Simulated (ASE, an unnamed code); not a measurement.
# Antifluorite-type Na2S, size series (1104 atoms): a single point

Wanted: forces, charges and levels of antifluorite-type Na2S, size series (1104 atoms).

Calculated with the unnamed code; Kohn-Sham DFT, PBEsol, PAW (set soft_2), localised support functions (medium).

## 1. The starting structure

The cell holds 1104 atoms: 368 S and 736 Na. Cell: a = 13.080 Å, b = 13.080 Å, c = 150.420 Å, α = 90.0°, β = 90.0°, γ = 90.0°. It derives from Na2S (fluorite-type), repeated 2×2×23. Antifluorite-type Na2S (a = 6.54 Å), 2 x 2 x 23 conventional cells; every coordinate displaced by a Gaussian of 0.03 Å.

Limits known from the start: Sampling is at Γ alone, for a cell whose shortest periodic width is 13 Å.

## 2. Support functions medium

One self-consistent run at the given positions yields energy and forces.

The input, input.yaml:

```yaml
crystal:
  lattice:
    - [13.08, 0.0, 0.0]
    - [0.0, 13.08, 0.0]
    - [0.0, 0.0, 150.42]
  atoms:
    - { symbol: S, position: [0.00351, 0.00317, 0.99981] }
    - { symbol: Na, position: [0.12425, 0.12701, 0.01079] }
    - { symbol: Na, position: [0.37367, 0.3742, 0.03248] }
    - { symbol: S, position: [0.00116, 0.25339, 0.02175] }
    - { symbol: Na, position: [0.12636, 0.37021, 0.03275] }
    - { symbol: Na, position: [0.3769, 0.12525, 0.0109] }
    - { symbol: S, position: [0.25504, 0.99919, 0.02184] }
    - { symbol: Na, position: [0.3777, 0.12219, 0.03249] }
    - { symbol: Na, position: [0.12238, 0.37448, 0.01079] }
    - { symbol: S, position: [0.25219, 0.254, 3.0e-05] }
    - { symbol: Na, position: [0.37557, 0.37577, 0.01106] }
    - { symbol: Na, position: [0.12228, 0.12811, 0.03276] }
    - { symbol: S, position: [0.99884, 0.00173, 0.0432] }
    - { symbol: Na, position: [0.12418, 0.12691, 0.05424] }
    - { symbol: Na, position: [0.37613, 0.3764, 0.07587] }
    - { symbol: S, position: [0.99932, 0.25362, 0.06497] }
    - { symbol: Na, position: [0.12475, 0.37659, 0.07598] }
    - { symbol: Na, position: [0.37628, 0.12955, 0.0544] }
    - { symbol: S, position: [0.25024, 0.99854, 0.06518] }
    - { symbol: Na, position: [0.37606, 0.12019, 0.07603] }
    - { symbol: Na, position: [0.12438, 0.37326, 0.05386] }
    - { symbol: S, position: [0.25272, 0.25262, 0.04341] }
    - { symbol: Na, position: [0.37557, 0.37558, 0.05451] }
    - { symbol: Na, position: [0.12508, 0.12589, 0.07611] }
    - { symbol: S, position: [0.99813, 0.99801, 0.08698] }
    - { symbol: Na, position: [0.12137, 0.12591, 0.09796] }
    - { symbol: Na, position: [0.3756, 0.37467, 0.11943] }
    - { symbol: S, position: [0.99645, 0.25293, 0.10885] }
    - { symbol: Na, position: [0.1221, 0.3698, 0.11973] }
    - { symbol: Na, position: [0.37591, 0.12786, 0.09774] }
    - { symbol: S, position: [0.25034, 0.99893, 0.10848] }
    - { symbol: Na, position: [0.3725, 0.12375, 0.11972] }
    [... 1066 atom lines left out ...]
    - { symbol: S, position: [0.75005, 0.50145, 0.97836] }
    - { symbol: Na, position: [0.87616, 0.624, 0.98928] }
    - { symbol: Na, position: [0.62672, 0.87742, 0.96738] }
    - { symbol: S, position: [0.75052, 0.75286, 0.95671] }
    - { symbol: Na, position: [0.87578, 0.87424, 0.96711] }
    - { symbol: Na, position: [0.62489, 0.62917, 0.98941] }
kpoints:
  mp_grid: { grid: [1, 1, 1] }
hamiltonian:
  xc: pbesol
scf:
  occupations: { method: gaussian, width: 0.025 }
  eigensolver: { kind: { support_functions: { accuracy: medium } } }
  max_iter: 150
output:
  forces: true
  stress: true
  populations: true
  dos:
    method: { smearing: { sigma: 0.08 } }
    de: 0.1
    projected: { site_lists: { Na: [Na], S: [S] } }
  eigenvalues: true
  write_density: true
  write_potential: true
  volumetric_format: npy
```

On the command line:

```
$ dft run input.yaml --threads 32 --pin off --max-ram 143360MiB --backend cuda --events-out ev --progress --plain --runs-dir out
```

Numbers of over 12 decimals in the logs are rounded to 6 here.

What it wrote:

```text
Warning: scf.eigensolver.kind.support_functions: disabling space-group detection — the functions' gradient is summed over unrotated k-points, so no spatial operation reduces the k-mesh or symmetrises the density; time reversal is kept, so that k and −k are solved as one point where they differ and the mesh holds both, and exact exchange and, on two spinor components, a DFT+U term hold to it where the run has them: [...]
settings of this run that can trade accuracy for cost: scf.eigensolver.kind.support_functions [...]
Engine: dft, aarch64-unknown-linux-gnu
Pseudopotentials: kind: paw
Pseudopotential: S, paw, valence charge 6, recommended cutoff 420 eV (normal), S.paw
Pseudopotential: Na, paw, valence charge 9, recommended cutoff 420 eV (normal), Na.paw
[... 3 lines on functional and potentials left out ...]
device memory: the entry about to start is reckoned to put 27.7 GiB on a device that reports 182.5 GiB free
GPU FFT provider: cuFFT
GPU libraries: cuBLAS 13.8.1, cuFFT 12.4.0, cuSOLVER 12.3.2
GPU matrix products: emulated (plane waves: as basis.precision tells), large ones in fixed point in workspaces of 1.00 GiB
Crystal: 1104 atoms, lattice volume = 25734.816 Å³
Basis set: ecut = 420 eV, 502503 PW (Γ), exchange–correlation on 180×180×2048 points (8 copies of the dense FFT grid, shifted against one another)
Bands: 5300, of which v1, the nominal top of the filled ones, is band 4416 counted from 1 (4415 counted from 0)
Symmetry: 1 space group operations
k-points: 1
[... 7 lines on functional and potentials left out ...]
Initial density: superposition of atomic densities (chi_scale 0.1, normalization cell, long waves kept (reshape's long-wave potential 0.10 eV rms))
Initial wavefunctions: pseudopotential atomic-orbital guess
GPU buffer pool allocated for 8294400 grid points (all kernels)
Functional: x = pbesol(κ = 0.804, μ = 0.123457), c = pbesol(β = 0.046)
SCF iter   1: F=—  HF=-1413051.574127 eV  |F-HF|=—  |Δ(HF+E_count)|=         —  Δρ=3.58e-2  dr2=2.52e2  ethr=1.00e-1
preconditioner: auto → Resta (q_TF=auto, 2.283 Å⁻¹)  ε∞=8.9  [insulator: Δε(μ)=2.197 eV  Ē_g=8.964 eV  σ=0.025 eV  W_gap=1.00  n_scr=5200 (ndim 8)  ℏωp=12.6 eV  f_vac=0.000  D(μ)=0.00/eV (n_scr^D=0)  ε∞_Penn≈3.0]
SCF iter   2: F=—  HF=-1413055.519901 eV  |F-HF|=—  |Δ(HF+E_count)|=    3.95e0  Δρ=1.33e-2  dr2=4.45e1  ethr=2.85e-3
SCF iter   3: F=—  HF=-1413056.451227 eV  |F-HF|=—  |Δ(HF+E_count)|=   9.31e-1  Δρ=5.90e-3  dr2=1.84e1  ethr=5.04e-4  κ⁻¹=1.0e0(r=1)
SCF iter   4: F=—  HF=-1413056.102199 eV  |F-HF|=—  |Δ(HF+E_count)|=   3.49e-1  Δρ=3.43e-3  dr2=5.36e0  ethr=2.08e-4  κ⁻¹=1.4e-1(r=2)
SCF iter   5: F=—  HF=-1413057.182535 eV  |F-HF|=—  |Δ(HF+E_count)|=    1.08e0  Δρ=1.60e-3  dr2=7.38e-1  ethr=6.06e-5  κ⁻¹=2.2e-2(r=3)
SCF iter   6: F=—  HF=-1413057.569816 eV  |F-HF|=—  |Δ(HF+E_count)|=   3.87e-1  Δρ=7.21e-4  dr2=1.27e-1  ethr=8.35e-6  κ⁻¹=1.3e-3(r=4)
SCF iter   7: F=—  HF=-1413057.780900 eV  |F-HF|=—  |Δ(HF+E_count)|=   2.11e-1  Δρ=2.26e-4  dr2=5.77e-3  ethr=1.44e-6  κ⁻¹=2.6e-5(r=5)
SCF iter   8: F=—  HF=-1413057.802919 eV  |F-HF|=—  |Δ(HF+E_count)|=   2.20e-2  Δρ=3.88e-5  dr2=3.92e-4  ethr=6.53e-8  κ⁻¹=2.7e-6(r=6)
SCF iter   9: F=—  HF=-1413057.814902 eV  |F-HF|=—  |Δ(HF+E_count)|=   1.20e-2  Δρ=4.27e-5  dr2=1.94e-4  ethr=4.44e-9  κ⁻¹=4.2e-7(r=7)
SCF iter  10: F=—  HF=-1413057.822983 eV  |F-HF|=—  |Δ(HF+E_count)|=   8.08e-3  Δρ=5.41e-6  dr2=1.16e-5  ethr=2.20e-9  κ⁻¹=3.5e-7(r=7)
SCF iter  11: F=-1413057.829631 eV  HF=-1413057.829633 eV  |F-HF|=1.54e-6  |Δ(HF+E_count)|=   6.65e-3  Δρ=3.18e-6  dr2=2.51e-6  ethr=1.32e-10
SCF 1 converged in 11 iterations: F = -1413057.934630 eV  dr2 = 2.51e-6
  greatest PAW one-centre occupation: 0.999 electrons in one spin orbital (limit 2), on the Na atom at site 790 (counted from 0), in its partial waves of l = 0
output.dos: on the support functions the solved levels are converged up to 4.417 eV from the Fermi level, so that the curves end at 3.921 eV, below the run's highest bands: a larger scf.n_extra_bands or scf.max_iter (beside forces or a stress its default or more) can extend them
SCF converged after 11 iterations
Stability not checked: this state was not tested for a lower state beside it, because the mixer in use, unlike msr1, does not test its closes by its own steps (another_mixer; see scf.mixing.algorithm and scf.lower_state_search)
Free energy (F): -1413057.934630 eV
Harris-Foulkes:  -1413057.934631 eV  (|F-HF|=1.54e-6)
Internal energy: -1413057.934630 eV  (E = F + TS)
E sigma→0 (E₀):  -1413057.934630 eV
Fermi energy:    3.207248 eV
--- Per-component energies (eV) ---
  E_band       = -162394.419742
  E_kinetic    = 128494.423778
  E_local      = -1038419.227927  (includes V_loc(G=0)·N_el)
  E_nonlocal   = 95812.029772
  E_softening  = -0.089224  (part of E_nonlocal)
  E_grid_corr  = -0.144955  (part of E_nonlocal)
  E_hartree    = 375638.611741
  E_xc         = -63950.623603
  E_vxc        = -69121.904329  (∫ρ·V_xc dr)
  E_paw        = -401473.391890  (= ΣΔE_a)
  E_vpaw       = -30436.733987  (= ΣTr[D̂ρ^β])
  E_aug_tail   = -0.015865  (compensation charges beyond the density's cutoff)
  E_ewald      = -509222.687593
  E_core_change = 63.051957  (= ΣΔE_core)
  E_smearing   = -0.000000  (= −TS)
  E_closure    = 0.000000  (closes the sum)
  E_support_correction = -0.104998  (second-order, or where that is not computed along the SCF)
  E_support_correction_error = 1.1e-2  (of E_support_correction; not in F)
  Σ components = -1413057.934630   (vs F -1413057.934630, Δ=0.00e0)
--- Forces (eV/Å), atoms counted from 1 ---
[... 1104 lines of forces left out ...]
  max |Σ_I F_I| component: 2.69e-2 eV/Å
--- Stress (GPa, compression-positive) ---
       -0.418797      -0.002388       0.009241
       -0.002388      -0.420294      -0.003721
        0.009241      -0.003721      -0.464560
  P = ⅓ Tr σ = -0.4346 GPa (-4.346 kbar)
--- Band table (eV) ---
[... left out ...]
--- Löwdin populations: 1104 sites ---
  site symbol       q [e]
[... 1104 lines, one an atom, left out ...]
  spilling = 0.003899 (of n_electrons = 8832.000000)
```

It took 29 s on 1 × NVIDIA GB200 with 32 threads of Arm Neoverse V2, shared host; peak memory 8.8 GiB.

That memory is the host's; the program planned up to 27.7 GiB on the GPU. Forces of this run were stored rounded, and per-atom blocks of the log weren't kept.

The program notes that the band table was not solved further than the SCF left it and it switched symmetry off.

Numbers from this run:

```yaml
free_energy: -1413057.9346 eV
free_energy_per_atom: -1279.9438 eV/atom
scf_cycles: 11
pressure: -0.4346 GPa
r_m_s_force_component: 0.1027 eV/Å
longest_force: 0.486 eV/Å
fermi_energy: 3.207 eV
spacing_of_highest_filled_and_lowest_empty_level: 2.037 eV
spilling_of_the_projection: 0.003899
```

Length of the force by element:

| element | coordination | atoms | mean length of the force (eV/Å) | spread | least | most |
| --- | --- | --- | --- | --- | --- | --- |
| Na | all | 736 | 0.134 | 0.0586 | 0.0188 | 0.374 |
| S | all | 368 | 0.208 | 0.0928 | 0.0223 | 0.486 |

Löwdin charges by element (they lack the spilled electrons, 0.031 e an atom on average):

| element | coordination | atoms | mean charge (e) | spread | least | most |
| --- | --- | --- | --- | --- | --- | --- |
| Na | all | 736 | 0.628 | 8.0e-4 | 0.626 | 0.630 |
| S | all | 368 | -1.16 | 0.0023 | -1.17 | -1.16 |

States in the cell by windows of 0.5 eV, zero at the Fermi level; some projections on atomic orbitals stand beside the total:

| from (eV) | to (eV) | total | S p | Na s |
| --- | --- | --- | --- | --- |
| -10 | -3.5 | 0.0 | 0.0 | 0.0 |
| -3.5 | -3 | 14.8 | 10.5 | 4.1 |
| -3 | -2.5 | 324.5 | 242.5 | 75.9 |
| -2.5 | -2 | 546.5 | 441.0 | 92.4 |
| -2 | -1.5 | 707.1 | 667.2 | 22.0 |
| -1.5 | -1 | 612.4 | 597.6 | 2.8 |
| -1 | -0.5 | 3.7 | 3.6 | 0.0 |
| -0.5 | 0.5 | 0.0 | 0.0 | 0.0 |
| 0.5 | 1 | 0.5 | 0.0 | 0.4 |
| 1 | 1.5 | 15.6 | 0.7 | 10.6 |
| 1.5 | 2 | 11.5 | 1.6 | 7.1 |
| 2 | 2.5 | 34.1 | 2.7 | 8.0 |
| 2.5 | 3 | 158.0 | 21.4 | 55.7 |

The curve was stored every 0.100 eV, coarse against its broadening of 0.08 eV, so these counts are rough.

Between -26 and -10 eV lie 5157 more states.

The stored curve holds about 7366 of the 8832 electrons; the rest, give or take the few that broadening carries across the Fermi level, lie in deeper levels below its range.

Not all projections were asked for or kept, so they needn't add up to the total.

The levels nearest the highest filled one (over half full), pooled over k-points and spins:

| level less the highest filled one (eV) | occupation |
| --- | --- |
| -0.096 | 2 |
| -0.0881 | 2 |
| -0.0837 | 2 |
| -0.0617 | 2 |
| -0.0164 | 2 |
| 0 | 2 |
| 2.04 | 0 |
| 2.07 | 0 |
| 2.18 | 0 |
| 2.24 | 0 |
| 2.26 | 0 |
| 2.33 | 0 |

Mean Löwdin charges: Na +0.63, S -1.16 e (they miss 0.39 % of the electrons, so they add up to more than the cell's charge). The largest share in the top eV of filled states is S p (98 % of the projected weight), and in the lowest eV of empty states Na s (66 % of the projected weight).

## 3. Structure statistics

Bonds and neighbours are counted at the geometry of the runs.

Density 1.85 g/cm³, 23.31 Å³ an atom.

Pair distribution functions g(r), in bins of 0.2 Å:

| r (Å) | total | Na-Na | Na-S | S-S |
| --- | --- | --- | --- | --- |
| 2.70 | 1.43 | 0.00 | 3.20 | 0.00 |
| 2.90 | 4.74 | 0.00 | 10.70 | 0.00 |
| 3.10 | 0.18 | 0.40 | 0.00 | 0.00 |
| 3.30 | 3.29 | 7.38 | 0.00 | 0.00 |
| 3.50 | 0.00 | 0.01 | 0.00 | 0.00 |
| 3.70 | 0.00 | 0.00 | 0.00 | 0.00 |
| 3.90 | 0.00 | 0.00 | 0.00 | 0.00 |
| 4.10 | 0.00 | 0.00 | 0.00 | 0.00 |
| 4.30 | 0.00 | 0.00 | 0.00 | 0.00 |
| 4.50 | 1.47 | 2.22 | 0.00 | 4.32 |
| 4.70 | 3.74 | 5.59 | 0.00 | 11.29 |
| 4.90 | 0.00 | 0.00 | 0.00 | 0.00 |
| 5.10 | 0.00 | 0.00 | 0.00 | 0.00 |
| 5.30 | 1.52 | 0.00 | 3.43 | 0.00 |
| 5.50 | 3.64 | 0.26 | 7.90 | 0.00 |
| 5.70 | 1.42 | 3.20 | 0.00 | 0.00 |
| 5.90 | 0.00 | 0.01 | 0.00 | 0.00 |
| 6.10 | 0.00 | 0.00 | 0.00 | 0.00 |
| 6.30 | 0.00 | 0.00 | 0.00 | 0.00 |
| 6.50 | 1.21 | 1.81 | 0.00 | 3.60 |
| 6.70 | 0.10 | 0.14 | 0.00 | 0.30 |
| 6.90 | 0.01 | 0.00 | 0.01 | 0.00 |
| 7.10 | 2.81 | 0.03 | 6.29 | 0.00 |
| 7.30 | 2.83 | 6.08 | 0.27 | 0.00 |
| 7.50 | 0.06 | 0.13 | 0.00 | 0.00 |
| 7.70 | 0.00 | 0.00 | 0.00 | 0.00 |
| 7.90 | 1.41 | 2.12 | 0.00 | 4.24 |

Bonds by pair of elements; cutoffs follow the first minimum of g(r), held within bounds set by covalent radii, and pairs that aren't listed don't count as bonded:

| pair A-B | cutoff (Å) | bonds | mean length (Å) | spread (Å) | shortest (Å) | B about A | A about B |
| --- | --- | --- | --- | --- | --- | --- | --- |
| Na-S | 3.33 | 2944 | 2.83 | 0.043 | 2.71 | 4 | 8 |

How many atoms have how many bonded neighbours:

| element | mean | 4 | 8 |
| --- | --- | --- | --- |
| Na | 4 | 736 | 0 |
| S | 8 | 0 | 368 |

Bond angles (no mean is given where the spread exceeds 20°):

| angle | count | mean (°) | spread (°) |
| --- | --- | --- | --- |
| Na-S-Na | 10304 | - | - |
| S-Na-S | 4416 | 110 | 1.3 |

First main peaks of g(r), for some of the pairs, lie near 3.27 Å (Na-Na), 2.83 Å (Na-S) and 4.62 Å (S-S). With the cutoffs above, all Na atoms have 4 and all S atoms have 8 bonded neighbours.

Local excerpt of 10 atoms (numbers count through the whole input) about S307, which bears the longest force; x, y, z are measured from there.

| atom | x | y | z | distance (Å) | bonds | Löwdin charge (e) | Fx | Fy | Fz (eV/Å) |
| --- | --- | --- | --- | --- | --- | --- | --- | --- | --- |
| S307 | 0.00 | 0.00 | 0.00 | 0.00 | 8 | -1.16 | -0.052 | -0.413 | 0.251 |
| Na302 | -1.66 | 1.58 | -1.49 | 2.74 | 4 | 0.63 | 0.009 | -0.061 | -0.258 |
| Na306 | 1.62 | 1.57 | -1.58 | 2.75 | 4 | 0.63 | 0.013 | 0.006 | -0.042 |
| Na308 | 1.60 | 1.51 | 1.70 | 2.78 | 4 | 0.63 | -0.012 | 0.093 | 0.015 |
| Na312 | -1.65 | 1.49 | 1.69 | 2.79 | 4 | 0.63 | -0.012 | 0.085 | 0.069 |
| Na35 | 1.63 | -1.71 | -1.58 | 2.84 | 4 | 0.63 | 0.002 | 0.050 | 0.010 |
| Na33 | -1.67 | -1.74 | -1.60 | 2.89 | 4 | 0.63 | 0.045 | 0.105 | 0.039 |
| Na27 | 1.63 | -1.74 | 1.69 | 2.92 | 4 | 0.63 | -0.066 | 0.045 | -0.010 |
| Na29 | -1.69 | -1.80 | 1.74 | 3.02 | 4 | 0.63 | 0.054 | 0.202 | -0.102 |
| S310 | 0.02 | 3.16 | -3.21 | 4.51 | 8 | -1.16 | -0.155 | 0.099 | 0.050 |

The column of bonds counts only the pairs Na-S within 3.33 Å; other neighbours, such as metal atoms beside each other in a compound, aren't counted, and periodic images can show an atom twice.

## 4. Results

```yaml
free_energy_per_atom: -1279.9438 eV/atom
density: 1.853 g/cm³
pressure: -0.4346 GPa
r_m_s_force_component: 0.1027 eV/Å
spacing_of_highest_filled_and_lowest_empty_level: 2.037 eV
wall_time_of_the_1_dft_run: 29 s
```

What this shows: The highest filled and lowest empty levels differ by 2.04 eV at Γ alone; the mesh holds the band edges only if they fold onto it, so the gap at this level can be narrower or closed, while semilocal functionals tend to narrow gaps against experiment. With the cutoffs above, all Na atoms have 4 and all S atoms have 8 bonded neighbours.

Caveats: The geometry was built by rule, was displaced at random and isn't relaxed at this level: its force components are 0.10 eV/Å r.m.s.

[Logs are printed without paths, hosts, clocks, repeated set-up lines and the standing remarks that a program may print on its own settings, such as how far it seeks lower states.]

[Hosts, paths, dates, database ids (printed as entryN), source tags and the programs' standing remarks are cut or masked in the printed files.]
